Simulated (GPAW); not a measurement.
## W chain with one Li atom in line: current against bias, fitted and tested on a withheld row

System: W chain with one Li atom in line, 16 W and 1 Li in the cell. Cell as run: a = 9.000, b = 9.000, c = 38.702 Å, angles 90.0, 90.0, 90.0°, 17 atoms. From the study “Ballistic transport through a W chain with one Li atom in line, from relaxation to T(E)”.

Method: GPAW LCAO, PAW setups; relaxation of the junction within the symmetry of its start, lead ends held; GPAW LCAO, PAW setups; Landauer transmission from Green's functions with principal layers (ASE), zero bias (GPAW 26.7.0). Settings shared by all rows: DZP basis, PBE, grid spacing 0.2 Å, smearing width 0.1 eV, energies (-2, 2, 0.025) eV, broadening 0.0001 eV, 1×1×2 SCF mesh, 10 k-points along the leads, period 11.25 Å, temperature 300 K. The leads kept an estimated spacing and the cell its length, so the junction may be under some tension or compression. The geometry comes from the orbital basis, which tends to overbind, and kept the symmetry of the start, so a structure of lower symmetry may lie lower. The run had no spin polarisation, so a magnetic state, which chains and small molecules with open shells often have, wasn't tested. Spin-orbit coupling is left out, which matters for the heavy atoms here. The currents use the zero-bias T(E) throughout, which holds only while the bias is small against the distance to the nearest feature.

Current through one cell, from the zero-bias transmission. not self-consistent under bias; the bias window is split evenly.

Results; the value marked ? is withheld:

```
bias (V)  current (μA)
     0.1          2.04
     0.2          4.07
     0.5             ?
       1         20.66
     1.5         31.24
       2         42.02
```

Fit the rows given and predict the current at bias = 0.5 V.

**Law.** With a transmission fixed at zero bias and a window split evenly, the current is odd in the bias: the first term is the conductance and the next ones follow the change of the transmission across the window. In symbols, I = c1 V + c3 V³ + c5 V⁵, with current in μA.

**Fit.** Least squares on 5 rows gives c1 = 20.4655, c3 = 0.19646 and c5 = -0.015122.

```
bias (V)  computed     fit  computed − fit
     0.1      2.04   2.047          -0.007
     0.2      4.07   4.095          -0.025
       1     20.66  20.647           0.013
     1.5     31.24  31.246          -0.006
       2     42.02  42.019           0.001
```

In this fit the linear term is a conductance of 0.264 G₀ (G₀ = 77.48 μS).

**Prediction.** At bias = 0.5 V the law predicts 10.257 μA. The computed value is 10.23 μA, 0.027 below the prediction (0.3 % of it). The row lies between fitted rows, so this is an interpolation. The miss is 2 times the rms residual of the fit, 0.013.

Measured cost: 3.7 min on 1 thread of Arm Neoverse V2, shared host (GPAW, transmission, PBE, LCAO, LiW16, 17 atoms, k-mesh 1×1×2, basis dzp, transverse mesh 1×1).

[Logs are printed without paths, hosts, clocks, repeated set-up lines and the standing remarks that a program may print on its own settings, such as how far it seeks lower states.]

[Hosts, paths, dates, database ids (printed as entryN), source tags and the programs' standing remarks are cut or masked in the printed files.]
